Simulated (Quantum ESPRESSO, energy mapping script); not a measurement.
**TiClO monolayer: energy mapping under PBE+U (3.45 eV), QE, GBRV**

How strongly do the moments of TiClO monolayer couple under PBE+U (3.45 eV), QE, GBRV? The plan is to run several orders and fit a Heisenberg model.

Main program and level: Quantum ESPRESSO 7.5; PBE with U = 3.45 eV on Ti d, ortho-atomic projectors; plane waves, U on orthogonalised atomic orbitals unless named otherwise, collinear spin, no spin–orbit coupling.

## Step 1: Starting point

The cell holds 6 atoms: 2 Ti, 2 Cl and 2 O. Cell: a = 3.380 Å, b = 3.790 Å, c = 20.139 Å, α = 90.0°, β = 90.0°, γ = 90.0°. It derives from TiClO. one layer cut from the bulk crystal, unrelaxed, 15 A of vacuum. Vacuum lies along c.

As a file:

```cif
data_structure
_symmetry_space_group_name_H-M 'P 1'
_symmetry_Int_Tables_number 1
_cell_length_a 3.3800
_cell_length_b 3.7900
_cell_length_c 20.1392
_cell_angle_alpha 90.000
_cell_angle_beta 90.000
_cell_angle_gamma 90.000
_cell_volume 257.99
loop_
_atom_site_label
_atom_site_type_symbol
_atom_site_fract_x
_atom_site_fract_y
_atom_site_fract_z
_atom_site_occupancy
Ti1 Ti 0.00000 0.50000 0.54864 1
Ti2 Ti 0.50000 0.00000 0.45136 1
Cl3 Cl 0.50000 0.50000 0.62759 1
O4 O 0.50000 0.50000 0.47408 1
O5 O 0.00000 0.00000 0.52592 1
Cl6 Cl 0.00000 0.00000 0.37241 1
```

The U corrects the self-interaction that lets semilocal functionals spread d and f electrons too far. Its value here is typed, not computed. These runs use Quantum ESPRESSO.

## Step 2: Probe run

One run in the crystal's own cell, under PBE with U = 2.55 eV on Ti d, ortho-atomic projectors, Quantum ESPRESSO with GBRV potentials, shows which elements keep a moment. Transition or f elements with 0.3 μB or more enter the spin model; moments induced on other atoms do not.

File pw.in:

```
&control
  calculation = 'scf'
  prefix = 'pw'
  outdir = './tmp/'
  pseudo_dir = './pseudo/'
  verbosity = 'low'
/
&system
  ibrav = 0
  nat = 6
  ntyp = 3
  ecutwfc = 45
  ecutrho = 360
  nbnd = 38
  occupations = 'smearing'
  smearing = 'fd'
  degauss = 0.00367493
  nspin = 2
  starting_magnetization(1) = 0.0833
/
&electrons
  conv_thr = 1.5e-08
  electron_maxstep = 120
  mixing_beta = 0.3
  mixing_mode = 'plain'
/
ATOMIC_SPECIES
  Ti 47.8670 Ti.upf
  Cl 35.4500 Cl.upf
  O 15.9990 O.upf
CELL_PARAMETERS angstrom
  3.38000000 0.00000000 0.00000000
  0.00000000 3.79000000 0.00000000
  0.00000000 0.00000000 20.13920000
ATOMIC_POSITIONS crystal
  Ti 0.00000000 0.50000000 0.54864400
  Ti 0.50000000 0.00000000 0.45135600
  Cl 0.50000000 0.50000000 0.62759200
  O 0.50000000 0.50000000 0.47408300
  O 0.00000000 0.00000000 0.52591700
  Cl 0.00000000 0.00000000 0.37240800
K_POINTS automatic
  7 6 1 0 0 0
HUBBARD {ortho-atomic}
U Ti-3d 2.55
```

Launch:

```bash
OMP_NUM_THREADS=1 mpirun -n 4 pw.x -nk 4 -in pw.in > pw.out
```

The log of the run:

```text
Program PWSCF v.7.5 starts
[...]
unit-cell volume          =    1740.9838 (a.u.)^3
     number of atoms/cell      =            6
[...]
number of electrons       =        50.00
     number of Kohn-Sham states=           38
     kinetic-energy cutoff     =      45.0000  Ry
     charge density cutoff     =     360.0000  Ry
     scf convergence threshold =      1.5E-08
[...]
Exchange-correlation= SLA  PW   PBE  PBE
[...]
Hubbard projectors: ortho-atomic
     Hubbard parameters of DFT+U (Dudarev formulation) in eV:
[...]
atomic species   magnetization
[...]
8 Sym. Ops., with inversion, found ( 4 have fractional translation)
[...]
number of k points=    16  Fermi-Dirac smearing, width (Ry)=  0.0037
[...]
Number of occupied Hubbard levels =    2.0000
     Atomic wfc used for Hubbard projectors are orthogonalized
[...]
iteration #  1     ecut=    45.00 Ry     beta= 0.30
[...]
Number of occupied Hubbard levels =    4.1528
[...]
total energy              =    -369.84468773 Ry
     estimated scf accuracy    <       1.05673563 Ry
     total magnetization       =     2.00 Bohr mag/cell
     absolute magnetization    =     2.13 Bohr mag/cell
     iteration #  2     ecut=    45.00 Ry     beta= 0.30
[...]
total energy              =    -370.09660865 Ry
     estimated scf accuracy    <       0.12100355 Ry
     total magnetization       =     2.00 Bohr mag/cell
     absolute magnetization    =     2.16 Bohr mag/cell
     iteration #  3     ecut=    45.00 Ry     beta= 0.30
[...]
total energy              =    -370.12110753 Ry
     estimated scf accuracy    <       0.04874432 Ry
     total magnetization       =     2.00 Bohr mag/cell
     absolute magnetization    =     2.18 Bohr mag/cell
[...]
total energy              =    -370.17056459 Ry
[...]
iteration # 13     ecut=    45.00 Ry     beta= 0.30
[...]
total energy              =    -370.17056475 Ry
     estimated scf accuracy    <       0.00000010 Ry
     total magnetization       =     2.00 Bohr mag/cell
     absolute magnetization    =     2.13 Bohr mag/cell
     iteration # 14     ecut=    45.00 Ry     beta= 0.30
[...]
Magnetic moment per site  (integrated on atomic sphere of radius R)
     atom   1 (R=0.238)  charge=  8.5971  magn=  0.6835
     atom   2 (R=0.238)  charge=  8.5971  magn=  0.6835
     atom   3 (R=0.283)  charge=  5.0916  magn=  0.0059
[...]
occupation matrix ns (before diag.):
[...]
------------------------ ATOM    2 ------------------------
     Tr[ns(  2)] (up, down, total) =   1.57898  0.58346  2.16244
     Atomic magnetic moment for atom   2 =   0.99551
     SPIN  1
     eigenvalues:
[...]
eigenvectors (columns):
[...]
occupation matrix ns (before diag.):
[...]
SPIN  2
     eigenvalues:
[...]
eigenvectors (columns):
[...]
occupation matrix ns (before diag.):
[...]
0.062  0.000  0.000  0.170 -0.000
       0.000  0.000  0.000 -0.000  0.083
     Number of occupied Hubbard levels =    4.3249
 ------ SPIN UP ------------
          k = 0.0000 0.0000 0.0000 (  8911 PWs)   bands (ev):
   -58.4104 -58.3817 -34.8936 -34.8026 -34.6370 -34.5846 -34.5206 -34.5146
   -19.7079 -18.8652 -16.3390 -16.2671  -6.5187  -5.9728  -5.9504  -5.2256
    -4.4470  -4.4390  -4.0398  -3.7079  -3.6818  -3.6665  -3.5810  -2.9961
[...]
3.3157   3.3616   4.0710   4.2741   4.6225   5.5088
          k = 0.0000 0.1486 0.0000 (  8891 PWs)   bands (ev):
[...]
3.4191   3.4915   4.5467   4.6218   5.1157   5.9270
          k = 0.0000 0.2973 0.0000 (  8829 PWs)   bands (ev):
[...]
3.5285   3.6505   5.2844   5.4662   6.0653   6.6395
          k = 0.0000-0.4459 0.0000 (  8880 PWs)   bands (ev):
[...]
k = 0.1429-0.4459 0.0000 (  8866 PWs)   bands (ev):
[...]
k = 0.2857-0.4459 0.0000 (  8870 PWs)   bands (ev):
[...]
------ SPIN DOWN ----------
[...]
k = 0.2857-0.4459 0.0000 (  8870 PWs)   bands (ev):
[...]
k = 0.4286 0.1486 0.0000 (  8883 PWs)   bands (ev):
[...]
k = 0.4286 0.2973 0.0000 (  8875 PWs)   bands (ev):
[...]
4.3504   4.4259   6.6938   6.9157   7.5110   7.8108
          k = 0.4286-0.4459 0.0000 (  8884 PWs)   bands (ev):
[...]
-5.2526  -5.2526  -4.8179  -4.8179  -4.2075  -4.2075  -3.7735  -3.7735
     2.0270   2.0270   2.8092   2.8092   3.5491   3.5491   3.8092   3.8092
     4.3512   4.3512   6.4544   6.4545   8.2254   8.2254
     the Fermi energy is     0.1775 ev
!    total energy              =    -370.17056488 Ry
     estimated scf accuracy    <          6.7E-09 Ry
     smearing contrib. (-TS)   =      -0.00000000 Ry
     internal energy E=F+TS    =    -370.17056487 Ry
     The total energy is F=E-TS. E is the sum of the following terms:
     one-electron contribution =   -2433.82220377 Ry
     hartree contribution      =    1220.66815645 Ry
     xc contribution           =     -69.90252550 Ry
     ewald contribution        =     912.69278932 Ry
     Hubbard energy            =       0.19321862 Ry
     total magnetization       =     2.00 Bohr mag/cell
     absolute magnetization    =     2.13 Bohr mag/cell
     convergence has been achieved in  14 iterations
=------------------------------------------------------------------------------=
   JOB DONE.
=------------------------------------------------------------------------------=
```

Elapsed: 86 s, on 4 MPI ranks of Arm Neoverse V2, shared host; peak memory 1.5 GiB; 5.7 min of CPU time.

Spin moment in the sphere by atom:

```csv
atom,spin moment in the sphere (μB)
Ti1,0.683
Ti2,0.683
Cl3,0.006
O4,-0.014
O5,-0.014
Cl6,0.006
```

The run ends ferromagnetic; Ti carries the moments.

## Step 3: Parallel start in cell A (6 atoms)

The parallel order is the zero of energy for this cell and mesh.

The potential files are GBRV's for PBE; pw.x takes the functional from them.

Edit pw.in of step 2 so:

```diff
@@ -44,2 +44,2 @@
 HUBBARD {ortho-atomic}
-U Ti-3d 2.55
+U Ti-3d 3.45
```

The log of the run:

```text
[banner, memory and clock lines left out]
Program PWSCF v.7.5 starts
[...]
unit-cell volume          =    1740.9838 (a.u.)^3
     number of atoms/cell      =            6
[...]
number of electrons       =        50.00
     number of Kohn-Sham states=           38
     kinetic-energy cutoff     =      45.0000  Ry
     charge density cutoff     =     360.0000  Ry
     scf convergence threshold =      1.5E-08
[...]
Exchange-correlation= SLA  PW   PBE  PBE
[...]
Hubbard projectors: ortho-atomic
     Hubbard parameters of DFT+U (Dudarev formulation) in eV:
[...]
atomic species   magnetization
[...]
8 Sym. Ops., with inversion, found ( 4 have fractional translation)
[...]
number of k points=    16  Fermi-Dirac smearing, width (Ry)=  0.0037
[...]
Number of occupied Hubbard levels =    2.0000
     Atomic wfc used for Hubbard projectors are orthogonalized
[...]
iteration #  1     ecut=    45.00 Ry     beta= 0.30
[...]
Number of occupied Hubbard levels =    3.9971
[...]
total energy              =    -369.75791802 Ry
     estimated scf accuracy    <       1.03634113 Ry
     total magnetization       =     2.00 Bohr mag/cell
     absolute magnetization    =     2.15 Bohr mag/cell
     iteration #  2     ecut=    45.00 Ry     beta= 0.30
[...]
total energy              =    -370.00938579 Ry
     estimated scf accuracy    <       0.12059934 Ry
     total magnetization       =     2.00 Bohr mag/cell
     absolute magnetization    =     2.21 Bohr mag/cell
     iteration #  3     ecut=    45.00 Ry     beta= 0.30
[...]
total energy              =    -370.03513746 Ry
     estimated scf accuracy    <       0.07898655 Ry
     total magnetization       =     2.00 Bohr mag/cell
     absolute magnetization    =     2.24 Bohr mag/cell
     iteration #  4     ecut=    45.00 Ry     beta= 0.30
[...]
total energy              =    -370.08466790 Ry
     estimated scf accuracy    <       0.07077076 Ry
     total magnetization       =     2.00 Bohr mag/cell
     absolute magnetization    =     2.25 Bohr mag/cell
     iteration #  5     ecut=    45.00 Ry     beta= 0.30
[...]
total energy              =    -370.10145963 Ry
     estimated scf accuracy    <       0.00620850 Ry
     total magnetization       =     2.00 Bohr mag/cell
     absolute magnetization    =     2.17 Bohr mag/cell
     iteration #  6     ecut=    45.00 Ry     beta= 0.30
[...]
total energy              =    -370.10299659 Ry
     estimated scf accuracy    <       0.00291326 Ry
     total magnetization       =     2.00 Bohr mag/cell
     absolute magnetization    =     2.15 Bohr mag/cell
     iteration #  7     ecut=    45.00 Ry     beta= 0.30
[...]
total energy              =    -370.10326878 Ry
     estimated scf accuracy    <       0.00034278 Ry
     total magnetization       =     2.00 Bohr mag/cell
     absolute magnetization    =     2.16 Bohr mag/cell
     iteration #  8     ecut=    45.00 Ry     beta= 0.30
[...]
total energy              =    -370.10347964 Ry
     estimated scf accuracy    <       0.00020821 Ry
     total magnetization       =     2.00 Bohr mag/cell
     absolute magnetization    =     2.15 Bohr mag/cell
     iteration #  9     ecut=    45.00 Ry     beta= 0.30
[...]
total energy              =    -370.10351825 Ry
     estimated scf accuracy    <       0.00001706 Ry
     total magnetization       =     2.00 Bohr mag/cell
     absolute magnetization    =     2.14 Bohr mag/cell
     iteration # 10     ecut=    45.00 Ry     beta= 0.30
[...]
total energy              =    -370.10352927 Ry
     estimated scf accuracy    <       0.00000757 Ry
     total magnetization       =     2.00 Bohr mag/cell
     absolute magnetization    =     2.14 Bohr mag/cell
     iteration # 11     ecut=    45.00 Ry     beta= 0.30
[...]
total energy              =    -370.10353314 Ry
     estimated scf accuracy    <       0.00000246 Ry
     total magnetization       =     2.00 Bohr mag/cell
     absolute magnetization    =     2.14 Bohr mag/cell
     iteration # 12     ecut=    45.00 Ry     beta= 0.30
[...]
total energy              =    -370.10353380 Ry
     estimated scf accuracy    <       0.00000094 Ry
     total magnetization       =     2.00 Bohr mag/cell
     absolute magnetization    =     2.14 Bohr mag/cell
     iteration # 13     ecut=    45.00 Ry     beta= 0.30
[...]
total energy              =    -370.10353448 Ry
     estimated scf accuracy    <       0.00000011 Ry
     total magnetization       =     2.00 Bohr mag/cell
     absolute magnetization    =     2.14 Bohr mag/cell
     iteration # 14     ecut=    45.00 Ry     beta= 0.30
[...]
total energy              =    -370.10353457 Ry
[...]
Atomic magnetic moment for atom   1 =   0.99898
     SPIN  1
     eigenvalues:
       0.089  0.102  0.172  0.225  0.976
     eigenvectors (columns):
       0.000 -0.000 -0.000  0.460 -0.888
      -0.000  0.000  1.000  0.000  0.000
      -0.000  1.000 -0.000  0.000  0.000
       0.000 -0.000 -0.000  0.888  0.460
       1.000  0.000  0.000 -0.000 -0.000
     occupation matrix ns (before diag.):
       0.817 -0.000 -0.000 -0.307  0.000
      -0.000  0.172 -0.000  0.000  0.000
      -0.000 -0.000  0.102  0.000  0.000
      -0.307  0.000  0.000  0.384 -0.000
[...]
SPIN  2
     eigenvalues:
[...]
eigenvectors (columns):
[...]
occupation matrix ns (before diag.):
[...]
------------------------ ATOM    2 ------------------------
     Tr[ns(  2)] (up, down, total) =   1.56271  0.56373  2.12644
     Atomic magnetic moment for atom   2 =   0.99898
     SPIN  1
     eigenvalues:
[...]
eigenvectors (columns):
[...]
occupation matrix ns (before diag.):
[...]
SPIN  2
     eigenvalues:
[...]
eigenvectors (columns):
[...]
occupation matrix ns (before diag.):
       0.071 -0.000 -0.000  0.062  0.000
      -0.000  0.158 -0.000  0.000  0.000
      -0.000 -0.000  0.089  0.000  0.000
       0.062  0.000  0.000  0.167 -0.000
       0.000  0.000  0.000 -0.000  0.078
     Number of occupied Hubbard levels =    4.2529
 ------ SPIN UP ------------
          k = 0.0000 0.0000 0.0000 (  8911 PWs)   bands (ev):
   -58.6030 -58.5745 -35.0787 -34.9887 -34.8177 -34.7689 -34.7057 -34.6971
   -19.6916 -18.8232 -16.3306 -16.2562  -6.6592  -5.9755  -5.9410  -5.1794
    -4.4553  -4.4020  -4.0290  -3.6830  -3.6582  -3.6532  -3.5560  -2.9743
    -1.8290  -1.8059   1.1179   1.9140   2.5912   2.7468   2.9062   3.1337
     3.4381   3.4773   4.0948   4.2891   4.6308   5.5113
          k = 0.0000 0.1486 0.0000 (  8891 PWs)   bands (ev):
   -58.6005 -58.5759 -35.0969 -35.0260 -34.7981 -34.7639 -34.7091 -34.7004
   -19.5198 -18.7397 -16.3014 -16.2319  -6.8050  -5.9961  -5.9753  -5.1709
    -4.6091  -4.4442  -4.1786  -4.1209  -4.0037  -3.6966  -3.3295  -3.2374
    -1.8336  -1.7494   1.5148   2.0225   2.1547   2.1631   3.3336   3.4426
     3.5365   3.5374   4.5728   4.6391   5.1314   5.9285
          k = 0.0000 0.2973 0.0000 (  8829 PWs)   bands (ev):
   -58.5942 -58.5800 -35.1296 -35.0935 -34.7642 -34.7507 -34.7191 -34.7121
   -19.1119 -18.6252 -16.2354 -16.1884  -6.9499  -6.0884  -5.9836  -5.4006
[...]
3.6502   3.7055   5.2980   5.4825   6.0735   6.6390
          k = 0.0000-0.4459 0.0000 (  8880 PWs)   bands (ev):
[...]
3.6468   3.6468   6.1698   6.1698   6.7627   6.7627
          k = 0.1429 0.0000 0.0000 (  8885 PWs)   bands (ev):
[...]
3.2020   3.3706   4.2695   4.7141   4.9419   5.9109
          k = 0.1429 0.1486 0.0000 (  8883 PWs)   bands (ev):
[...]
3.4966   3.7941   4.7277   5.0020   5.3566   6.3520
          k = 0.1429 0.2973 0.0000 (  8849 PWs)   bands (ev):
[...]
3.6444   3.9054   5.5849   5.7550   6.3819   6.8011
          k = 0.1429-0.4459 0.0000 (  8866 PWs)   bands (ev):
[...]
3.6732   3.6732   6.4578   6.4578   7.0936   7.0936
          k = 0.2857 0.0000 0.0000 (  8874 PWs)   bands (ev):
[...]
3.3461   3.4742   5.0825   5.4616   5.8333   6.7013
          k = 0.2857 0.1486 0.0000 (  8889 PWs)   bands (ev):
[...]
3.7746   3.8392   5.3989   5.7237   6.1508   7.1380
          k = 0.2857 0.2973 0.0000 (  8873 PWs)   bands (ev):
[...]
k = 0.2857-0.4459 0.0000 (  8870 PWs)   bands (ev):
[...]
k = 0.4286 0.0000 0.0000 (  8928 PWs)   bands (ev):
[...]
k = 0.4286-0.4459 0.0000 (  8884 PWs)   bands (ev):
[...]
------ SPIN DOWN ----------
[...]
k = 0.0000-0.4459 0.0000 (  8880 PWs)   bands (ev):
[...]
k = 0.1429-0.4459 0.0000 (  8866 PWs)   bands (ev):
[...]
k = 0.2857 0.1486 0.0000 (  8889 PWs)   bands (ev):
[...]
k = 0.2857 0.2973 0.0000 (  8873 PWs)   bands (ev):
[...]
k = 0.2857-0.4459 0.0000 (  8870 PWs)   bands (ev):
[...]
4.4755   4.4755   6.8593   6.8593   7.4649   7.4649
          k = 0.4286 0.0000 0.0000 (  8928 PWs)   bands (ev):
[...]
4.3628   4.3676   6.3762   6.4446   7.1565   7.3937
          k = 0.4286 0.1486 0.0000 (  8883 PWs)   bands (ev):
[...]
4.4318   4.4976   6.6455   6.7281   7.4567   7.6802
          k = 0.4286 0.2973 0.0000 (  8875 PWs)   bands (ev):
[...]
2.1230   2.1439   2.6892   2.7631   3.6005   3.7246   3.9364   3.9852
     4.4494   4.5287   6.6946   6.9160   7.5109   7.8185
          k = 0.4286-0.4459 0.0000 (  8884 PWs)   bands (ev):
   -57.6881 -57.6881 -34.8075 -34.8075 -33.7029 -33.7029 -33.5093 -33.5093
   -18.6062 -18.6062 -15.8742 -15.8742  -6.8845  -6.8845  -5.4402  -5.4402
    -5.2152  -5.2152  -4.7971  -4.7971  -4.1762  -4.1762  -3.7548  -3.7548
     2.2243   2.2243   3.0085   3.0085   3.7534   3.7534   3.9966   3.9966
     4.4320   4.4320   6.4517   6.4517   8.2192   8.2192
     the Fermi energy is    -0.0235 ev
!    total energy              =    -370.10353462 Ry
     estimated scf accuracy    <          2.5E-09 Ry
     smearing contrib. (-TS)   =      -0.00000000 Ry
     internal energy E=F+TS    =    -370.10353462 Ry
     The total energy is F=E-TS. E is the sum of the following terms:
     one-electron contribution =   -2433.57329879 Ry
     hartree contribution      =    1220.43010222 Ry
     xc contribution           =     -69.90571299 Ry
     ewald contribution        =     912.69278932 Ry
     Hubbard energy            =       0.25258562 Ry
     total magnetization       =     2.00 Bohr mag/cell
     absolute magnetization    =     2.14 Bohr mag/cell
     convergence has been achieved in  15 iterations
```

Wall time 91 s (4 MPI ranks); peak memory 1.5 GiB; 6 min of CPU time.

Spin moment in the sphere by atom:

```csv
atom,spin moment in the sphere (μB)
Ti1,0.690
Ti2,0.690
Cl3,0.005
O4,-0.015
O5,-0.015
Cl6,0.005
```

The run ends ferromagnetic.

(Part 1 of 2 ends here.)

[Logs and program files are shortened in this print: banners, set-up blocks, solver, clock and traceback lines can be left out without a mark of their own.]

[Logs are printed without paths, hosts, clocks, repeated set-up lines and the standing remarks that a program may print on its own settings, such as how far it seeks lower states.]

[Hosts, paths, dates, database ids (printed as entryN), source tags and the programs' standing remarks are cut or masked in the printed files.]

[Where a cell is said to come from a database of computed structures, the database is the Materials Project.]
